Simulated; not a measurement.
# Offsets and T(E) for GaN/AlN, part 2 of 3

Is the second crystal in GaN/AlN a barrier for electrons, for holes, or both? The lead is GaN zinc blende(001) and the layer set into it AlN zinc blende(001), on a common net of side 3.111 Å (-3.3 % and +0.0 % against typed lattice constants near PBE's). Layer spacings come from each crystal relaxed along the normal on that net, and the joins take bond lengths estimated from both crystals. The first steps treat the bulk crystals alone. LDA has lattice constants of its own, so the true strain differs. A measured valence offset exists (0.60 eV, GaN higher) and is compared at the end.

LDA DFT, plane waves, PAW files (the session's first sound run).

So far, slowest decay in the lead, at its filling level (Å⁻¹): step 6 (transmission through the layer, stack GaN 16 / AlN 2 …) 0.161.

### 8. T(E) of the stack, stack GaN 16 / AlN 8, barrier thickness 8.57 Å

System of this step: GaN (16) / AlN (8). The cell holds 24 atoms: 12 N, 8 Ga and 4 Al. Its edges and angles: a = 3.111 Å, b = 3.111 Å, c = 26.616 Å, α = 90.0°, β = 90.0°, γ = 90.0°. Regions: 0: GaN, 16 atoms (8 N and 8 Ga); 1: AlN, 8 atoms (4 N and 4 Al). The structure's axis is c.

Input file input.yaml:

```yaml
crystal:
  lattice:
    - [3.111, 0.0, 0.0]
    - [0.0, 3.111, 0.0]
    - [0.0, 0.0, 26.616374167]
  atoms:
    - { symbol: "N", position: [0.5, 0.0, 0.0] }
    - { symbol: Ga, position: [0.5, 0.5, 0.042413429] }
    - { symbol: "N", position: [0.0, 0.5, 0.0848268581] }
    - { symbol: Ga, position: [0.0, 0.0, 0.1272402871] }
    - { symbol: "N", position: [0.5, 0.0, 0.1696537161] }
    - { symbol: Ga, position: [0.5, 0.5, 0.2120671451] }
    - { symbol: "N", position: [0.0, 0.5, 0.2544805742] }
    - { symbol: Ga, position: [0.0, 0.0, 0.2968940032] }
    - { symbol: "N", position: [0.5, 0.0, 0.3393074322] }
    - { symbol: Ga, position: [0.5, 0.5, 0.3817208613] }
    - { symbol: "N", position: [0.0, 0.5, 0.4241342903] }
    - { symbol: Ga, position: [0.0, 0.0, 0.4665477193] }
    - { symbol: "N", position: [0.5, 0.0, 0.5089611484] }
    - { symbol: Ga, position: [0.5, 0.5, 0.5513745774] }
    - { symbol: "N", position: [0.0, 0.5, 0.5937880064] }
    - { symbol: Ga, position: [0.0, 0.0, 0.6362014354] }
    - { symbol: "N", position: [0.5, 0.0, 0.6778283537] }
    - { symbol: Al, position: [0.5, 0.5, 0.7179991708] }
    - { symbol: "N", position: [0.0, 0.5, 0.7581699879] }
    - { symbol: Al, position: [0.0, 0.0, 0.7983408051] }
    - { symbol: "N", position: [0.5, 0.0, 0.8385116222] }
    - { symbol: Al, position: [0.5, 0.5, 0.8786824393] }
    - { symbol: "N", position: [0.0, 0.5, 0.9188532564] }
    - { symbol: Al, position: [0.0, 0.0, 0.9590240735] }
kpoints:
  mp_grid: { grid: [8, 8, 1] }
scf:
  occupations: { method: fixed }
  max_iter: 120
hamiltonian:
  xc: lda
output:
  eigenvalues: true
  transmission:
    leads: [[7, 9]]
    kpoints: [[0.0, 0.0]]
    e_range: [-1.5, 4.0]
    de: 0.07
  write_potential: true
  write_density: true
  volumetric_format: npy
```

The run is started by

```
dft run input.yaml --threads 4 --pin off --max-ram 10240MiB --backend cpu --events-out ev --progress --plain --runs-dir out
```

It took 24 s on 4 threads of Intel Xeon Platinum 8488C (Sapphire Rapids), shared host; peak memory 1.2 GiB; 92 s of CPU time.

At the listed wavevectors the lead's channels close after +0.04 eV and open again at +2.14 eV (grid energies). At +2.34 eV, 0.2 eV over the upper of these grid energies, the mean transmission is 0.053, and at -0.16 eV it is 0.049. In the worse lead the potential repeats within 1.1 meV, which the program lets pass.

### 9. Transmission through the layer, stack GaN 16 / AlN 10, barrier thickness 10.71 Å

System of this step: GaN (16) / AlN (10). The cell holds 26 atoms: 13 N, 8 Ga and 5 Al. Its edges and angles: a = 3.111 Å, b = 3.111 Å, c = 28.839 Å, α = 86.9°, β = 86.9°, γ = 90.0°. Regions: 0: GaN, 16 atoms (8 N and 8 Ga); 1: AlN, 10 atoms (5 N and 5 Al). The structure's axis is c.

Input file input.yaml:

```yaml
crystal:
  lattice:
    - [3.111, 0.0, 0.0]
    - [0.0, 3.111, 0.0]
    - [1.5555, 1.5555, 28.7547771646]
  atoms:
    - { symbol: "N", position: [0.5, 0.0, 0.0] }
    - { symbol: Ga, position: [0.4803703626, 0.4803703626, 0.0392592747] }
    - { symbol: "N", position: [-0.0392592747, 0.4607407253, 0.0785185495] }
    - { symbol: Ga, position: [-0.0588889121, -0.0588889121, 0.1177778242] }
    - { symbol: "N", position: [0.4214814505, -0.0785185495, 0.157037099] }
    - { symbol: Ga, position: [0.4018518132, 0.4018518132, 0.1962963737] }
    - { symbol: "N", position: [-0.1177778242, 0.3822221758, 0.2355556484] }
    - { symbol: Ga, position: [-0.1374074616, -0.1374074616, 0.2748149232] }
    - { symbol: "N", position: [0.342962901, -0.157037099, 0.3140741979] }
    - { symbol: Ga, position: [0.3233332637, 0.3233332637, 0.3533334726] }
    - { symbol: "N", position: [-0.1962963737, 0.3037036263, 0.3925927474] }
    - { symbol: Ga, position: [-0.2159260111, -0.2159260111, 0.4318520221] }
    - { symbol: "N", position: [0.2644443516, -0.2355556484, 0.4711112969] }
    - { symbol: Ga, position: [0.2448147142, 0.2448147142, 0.5103705716] }
    - { symbol: "N", position: [-0.2748149232, 0.2251850768, 0.5496298463] }
    - { symbol: Ga, position: [-0.2944445605, -0.2944445605, 0.5888891211] }
    - { symbol: "N", position: [0.1862898123, -0.3137101877, 0.6274203754] }
    - { symbol: Al, position: [0.1676980929, 0.1676980929, 0.6646038143] }
    - { symbol: "N", position: [-0.3508936266, 0.1491063734, 0.7017872532] }
    - { symbol: Al, position: [-0.369485346, -0.369485346, 0.738970692] }
    - { symbol: "N", position: [0.1119229346, -0.3880770654, 0.7761541309] }
    - { symbol: Al, position: [0.0933312151, 0.0933312151, 0.8133375697] }
    - { symbol: "N", position: [-0.4252605043, 0.0747394957, 0.8505210086] }
    - { symbol: Al, position: [-0.4438522237, -0.4438522237, 0.8877044475] }
    - { symbol: "N", position: [0.0375560568, -0.4624439432, 0.9248878863] }
    - { symbol: Al, position: [0.0189643374, 0.0189643374, 0.9620713252] }
kpoints:
  mp_grid: { grid: [8, 8, 1] }
scf:
  occupations: { method: fixed }
  max_iter: 120
hamiltonian:
  xc: lda
output:
  eigenvalues: true
  dos: { projected: true, e_range: [-5, 7], de: 0.05 }
  transmission:
    leads: [[7, 9]]
    kpoints: [[0.0, 0.0]]
    e_range: [-1.5, 4.0]
    de: 0.07
  write_potential: true
  write_density: true
  volumetric_format: npy
checkpoint:
  write: b10.run
  compress: false
  write_wavefunctions: false
```

The job ended after 39 s (4 threads; peak memory 1.5 GiB).

At the listed wavevectors the lead's channels close after +0.04 eV and open again at +2.14 eV (grid energies). At +2.34 eV, 0.2 eV over the upper of these grid energies, the mean transmission is 0.013, and at -0.16 eV it is 0.018. In the worse lead the potential repeats within 1 meV, which the program lets pass.

### 10. Comparing the runs

Times are for 4 threads of Intel Xeon Platinum 8488C (Sapphire Rapids), shared host. The runs compared:

| no. | barrier thickness (Å) | potential step in the lower lead (meV) | time | memory (GiB) |
| --- | --- | --- | --- | --- |
| 1 | 2.16 | 1.3 | 19 s | 0.99 |
| 2 | 6.44 | 1.3 | 29 s | 1.2 |
| 3 | 8.57 | 1.1 | 24 s | 1.2 |
| 4 | 10.71 | 1 | 39 s | 1.5 |

The runs together. The transmission, mean over the listed wavevectors by energy, zero at the highest filled level on the SCF mesh:

| energy (eV) | 2.16 | 6.44 | 8.57 | 10.71 |
| --- | --- | --- | --- | --- |
| -1.5000 | 2.18 | 2.53 | 2.23 | 2.15 |
| -1.3600 | 2.14 | 1.98 | 2.54 | 1.98 |
| -1.2200 | 2.10 | 1.31 | 1.70 | 2.47 |
| -1.0100 | 2.03 | 0.728 | 0.512 | 0.393 |
| -0.7300 | 1.90 | 0.431 | 0.230 | 0.129 |
| -0.5200 | 1.74 | 0.319 | 0.153 | 0.0737 |
| -0.2400 | 1.35 | 0.183 | 0.0752 | 0.0301 |
| -0.0300 | 0.287 | 0.00344 | 3.6e-4 | 3.7e-5 |
| 0.2500 | 0 | 0 | 0 | 0 |
| 0.5300 | 0 | 0 | 0 | 0 |
| 0.7400 | 0 | 0 | 0 | 0 |
| 1.0200 | 0 | 0 | 0 | 0 |
| 1.2300 | 0 | 0 | 0 | 0 |
| 1.5100 | 0 | 0 | 0 | 0 |
| 1.7200 | 0 | 0 | 0 | 0 |
| 2.0000 | 0 | 0 | 0 | 0 |
| 2.2800 | 0.685 | 0.0972 | 0.0404 | 0.0108 |
| 2.4900 | 0.786 | 0.170 | 0.0912 | 0.00560 |
| 2.7700 | 0.835 | 0.0621 | 0.118 | 0.0760 |
| 2.9100 | 0.843 | 0.421 | 0.169 | 0.102 |
| 2.9800 | 0.842 | 0.419 | 0.195 | 0.119 |
| 3.2600 | 0.217 | 0.501 | 0.312 | 0.267 |
| 3.4700 | 1.24 | 1.17 | 0.890 | 0.526 |
| 3.7500 | 1.72 | 1.68 | 1.50 | 1.45 |

### 11. Aligning the bands

This step: Band offsets by the line-up of averaged potentials, LDA DFT, plane waves, PAW files.

The middles of both crystals in the thickest stack are taken as bulk-like. The averaged potential there ties each bulk run's band edges to one scale.

Input file align.yaml:

```yaml
offset:
  left: { bulk: { run: GaN.run }, window: [6.198, 10.714], period: 2.2578 }
  right: { bulk: { run: AlN.run }, window: [21.078, 24.649], period: 2.1384 }
  interface: { run: b10.run, axis: 3 }
```

The run is started by

```
dft align-bands align.yaml -- --threads 4 --pin off
```

Elapsed: 0.14 s, on 4 threads.

Numbers from this step:

```yaml
valence_band_offset: -0.9789 eV
conduction_band_offset: 0.1239 eV
line_up_of_the_mean_potentials: 0.1322 eV
climb_of_the_potential_across_the_left_window: -0.001881 eV
climb_of_the_potential_across_the_right_window: -0.002276 eV
```

The valence offset is -0.98 eV. Inside the windows the averaged potential varies by 0.0023 eV at most, within the program's limit of 0.03 eV. By hand: the valence edge lies +4.681 eV from the mean potential in the first crystal and +3.570 eV in the second, and the means differ by +0.132 eV across the join, so the offset is (+3.570) − (+4.681) + (+0.132) = -0.979 eV.

### 12. The alignment as a diagram

This step: Band alignment, LDA DFT, plane waves, PAW files.

No new run: the edges on one scale.

The band alignment (eV, zero at the valence edge of the left side):

|  | conduction bottom | valence top |
| --- | --- | --- |
| GaN (LDA) | 1.99 | 0.00 |
| AlN (LDA) | 2.11 | -0.98 |

### 13. Relaxation

This step: LDA DFT, plane waves, PAW files.

The stack is relaxed at a fixed cell, since the spacings at the joins were only estimated. The total length stays as laid. The atoms in the middle of the lead are held.

Changes to input.yaml since step 9:

```diff
@@ -39,16 +39,7 @@
   xc: lda
+relax:
+  f_tol: 0.03
+  max_steps: 40
+  constraints: [{ sites: [2, 3, 4, 5, 6, 7, 8, 9, 10, 11, 12, 13] }]
 output:
-  eigenvalues: true
-  dos: { projected: true, e_range: [-5, 7], de: 0.05 }
-  transmission:
-    leads: [[7, 9]]
-    kpoints: [[0.0, 0.0]]
-    e_range: [-1.5, 4.0]
-    de: 0.07
-  write_potential: true
-  write_density: true
-  volumetric_format: npy
-checkpoint:
-  write: b10.run
-  compress: false
-  write_wavefunctions: false
+  forces: true
```

The run is started by

```
dft run input.yaml --threads 4 --pin off --max-ram 10240MiB --backend cpu --events-out ev --progress --plain --runs-dir out
```

Elapsed: 62 s, on 4 threads; peak memory 1.4 GiB.

Step by step:

| step | energy less that of the first step (eV) | largest force component (eV/Å) |
| --- | --- | --- |
| 1 | 0.0000 | 0.5638 |
| 2 | -0.0126 | 0.2696 |
| 3 | -0.0161 | 0.0116 |
| 4 | -0.0161 | 0.0117 |

The atoms that moved most (Å):

| atom | dx | dy | dz | length |
| --- | --- | --- | --- | --- |
| N17 | 0.000 | 0.000 | 0.033 | 0.033 |
| N25 | 0.000 | 0.000 | 0.022 | 0.022 |
| Al24 | 0.000 | 0.000 | 0.021 | 0.021 |
| N23 | 0.000 | 0.000 | 0.021 | 0.021 |
| Al18 | 0.000 | 0.000 | 0.021 | 0.021 |
| Al22 | 0.000 | 0.000 | 0.021 | 0.021 |
| Al26 | 0.000 | 0.000 | 0.020 | 0.020 |
| N21 | 0.000 | 0.000 | 0.020 | 0.020 |

The relaxed structure:

```cif
data_structure
_symmetry_space_group_name_H-M 'P 1'
_symmetry_Int_Tables_number 1
_cell_length_a 3.1110
_cell_length_b 3.1110
_cell_length_c 28.8388
_cell_angle_alpha 86.908
_cell_angle_beta 86.908
_cell_angle_gamma 90.000
_cell_volume 278.30
loop_
_atom_site_label
_atom_site_type_symbol
_atom_site_fract_x
_atom_site_fract_y
_atom_site_fract_z
_atom_site_occupancy
N1 N 0.50022 0.00022 0.99956 1
Ga2 Ga 0.48041 0.48041 0.03917 1
N3 N 0.96074 0.46074 0.07852 1
Ga4 Ga 0.94111 0.94111 0.11778 1
N5 N 0.42148 0.92148 0.15704 1
Ga6 Ga 0.40185 0.40185 0.19630 1
N7 N 0.88222 0.38222 0.23556 1
Ga8 Ga 0.86259 0.86259 0.27481 1
N9 N 0.34296 0.84296 0.31407 1
Ga10 Ga 0.32333 0.32333 0.35333 1
N11 N 0.80370 0.30370 0.39259 1
Ga12 Ga 0.78407 0.78407 0.43185 1
N13 N 0.26444 0.76444 0.47111 1
Ga14 Ga 0.24481 0.24481 0.51037 1
N15 N 0.72518 0.22518 0.54963 1
Ga16 Ga 0.70552 0.70552 0.58897 1
N17 N 0.18572 0.68572 0.62857 1
Al18 Al 0.16733 0.16733 0.66533 1
N19 N 0.64877 0.14877 0.70245 1
Al20 Al 0.63017 0.63017 0.73965 1
N21 N 0.11157 0.61157 0.77685 1
Al22 Al 0.09297 0.09297 0.81405 1
N23 N 0.57437 0.07437 0.85125 1
Al24 Al 0.55577 0.55577 0.88845 1
N25 N 0.03717 0.53717 0.92566 1
Al26 Al 0.01861 0.01861 0.96278 1
```

Numbers from this step:

```
free energy  : -37105.6540 eV
Fermi energy : 9.059 eV
```

The largest force component on a free atom ends at 0.012 eV/Å.

### 14. T(E) with relaxed joins, stack GaN 16 / AlN 10, barrier thickness 10.71 Å

This step: LDA DFT, plane waves, PAW files; ballistic transmission by layer matching, the first crystal as both leads.

T(E) again on the relaxed positions.

Input file input.yaml:

```yaml
crystal:
  lattice:
    - [3.111, 0.0, 0.0]
    - [0.0, 3.111, 0.0]
    - [1.5555, 1.5555, 28.7547771646]
  atoms:
    - { symbol: "N", position: [0.5002180784, 0.0002184176, -0.0004388006] }
    - { symbol: Ga, position: [0.4804123649, 0.480411693, 0.0391749224] }
    - { symbol: "N", position: [-0.0392592748, 0.4607407253, 0.0785185495] }
    - { symbol: Ga, position: [-0.0588889121, -0.0588889121, 0.1177778242] }
    - { symbol: "N", position: [0.4214814505, -0.0785185495, 0.157037099] }
    - { symbol: Ga, position: [0.4018518131, 0.4018518132, 0.1962963737] }
    - { symbol: "N", position: [-0.1177778242, 0.3822221758, 0.2355556484] }
    - { symbol: Ga, position: [-0.1374074616, -0.1374074616, 0.2748149232] }
    - { symbol: "N", position: [0.342962901, -0.1570370989, 0.3140741979] }
    - { symbol: Ga, position: [0.3233332637, 0.3233332637, 0.3533334726] }
    - { symbol: "N", position: [-0.1962963737, 0.3037036263, 0.3925927474] }
    - { symbol: Ga, position: [-0.2159260111, -0.2159260111, 0.4318520221] }
    - { symbol: "N", position: [0.2644443515, -0.2355556485, 0.4711112969] }
    - { symbol: Ga, position: [0.2448147142, 0.2448147142, 0.5103705716] }
    - { symbol: "N", position: [-0.2748155567, 0.225184505, 0.5496308183] }
    - { symbol: Ga, position: [-0.2944835477, -0.2944834962, 0.5889668214] }
    - { symbol: "N", position: [0.1857173108, -0.314282824, 0.6285651041] }
    - { symbol: Al, position: [0.1673349263, 0.1673347963, 0.665328776] }
    - { symbol: "N", position: [-0.3512265161, 0.1487730082, 0.7024507801] }
    - { symbol: Al, position: [-0.369827898, -0.3698286727, 0.7396533819] }
    - { symbol: "N", position: [0.1115720934, -0.3884283417, 0.776852793] }
    - { symbol: Al, position: [0.0929728421, 0.0929718822, 0.8140516654] }
    - { symbol: "N", position: [-0.425626256, 0.0743734436, 0.851249401] }
    - { symbol: Al, position: [-0.4442268493, -0.4442278392, 0.8884515167] }
    - { symbol: "N", position: [0.0371710053, -0.4628290643, 0.9256555287] }
    - { symbol: Al, position: [0.0186072872, 0.0186068431, 0.9627833064] }
kpoints:
  mp_grid: { grid: [8, 8, 1] }
scf:
  occupations: { method: fixed }
  max_iter: 120
hamiltonian:
  xc: lda
output:
  eigenvalues: true
  dos: null
  transmission:
    leads: [[7, 9]]
    kpoints: [[0.0, 0.0]]
    e_range: [-1.5, 4.0]
    de: 0.07
  write_potential: true
  write_density: true
  volumetric_format: npy
checkpoint:
  write: relaxed.run
  compress: false
  write_wavefunctions: false
```

Elapsed: 37 s, on 4 threads; peak memory 1.5 GiB; 2.4 min of CPU time.

Numbers from this step:

| Item | Value |
| --- | --- |
| gap on the k-mesh | 2.316 eV |
| potential step in the lower lead | 0.2 meV |

One spin. The transmission, mean over the listed wavevectors by energy, zero at the highest filled level on the SCF mesh:

| energy (eV) | transmission, mean over the listed wavevectors |
| --- | --- |
| -1.430 | 2.69 |
| -1.220 | 2.12 |
| -1.080 | 2.44 |
| -1.010 | 2.35 |
| -0.800 | 0.393 |
| -0.590 | 0.165 |
| -0.380 | 0.0864 |
| -0.170 | 0.0335 |
| -0.030 | 1.1e-4 |
| 0.180 | 0 |
| 0.390 | 0 |
| 0.600 | 0 |
| 0.810 | 0 |
| 1.020 | 0 |
| 1.230 | 0 |
| 1.370 | 0 |
| 1.580 | 0 |
| 1.790 | 0 |
| 2.000 | 0 |
| 2.210 | 0.00513 |
| 2.420 | 0.0120 |
| 2.630 | 0.00841 |
| 2.700 | 0.287 |
| 2.770 | 0.0901 |
| 2.980 | 0.0774 |
| 3.190 | 0.113 |
| 3.400 | 0.172 |
| 3.610 | 0.885 |
| 3.820 | 1.26 |

At the listed wavevectors the lead's channels close after +0.04 eV and open again at +2.14 eV (grid energies). At +2.34 eV, 0.2 eV over the upper of these grid energies, the mean transmission is 0.0096, and at -0.16 eV it is 0.031. In the worse lead the potential repeats within 0.2 meV, which the program lets pass.

(Part 2 of 3 ends here.)

[Logs are printed without paths, hosts, clocks, repeated set-up lines and the standing remarks that a program may print on its own settings, such as how far it seeks lower states.]

[Hosts, paths, dates, database ids (printed as entryN), source tags and the programs' standing remarks are cut or masked in the printed files.]
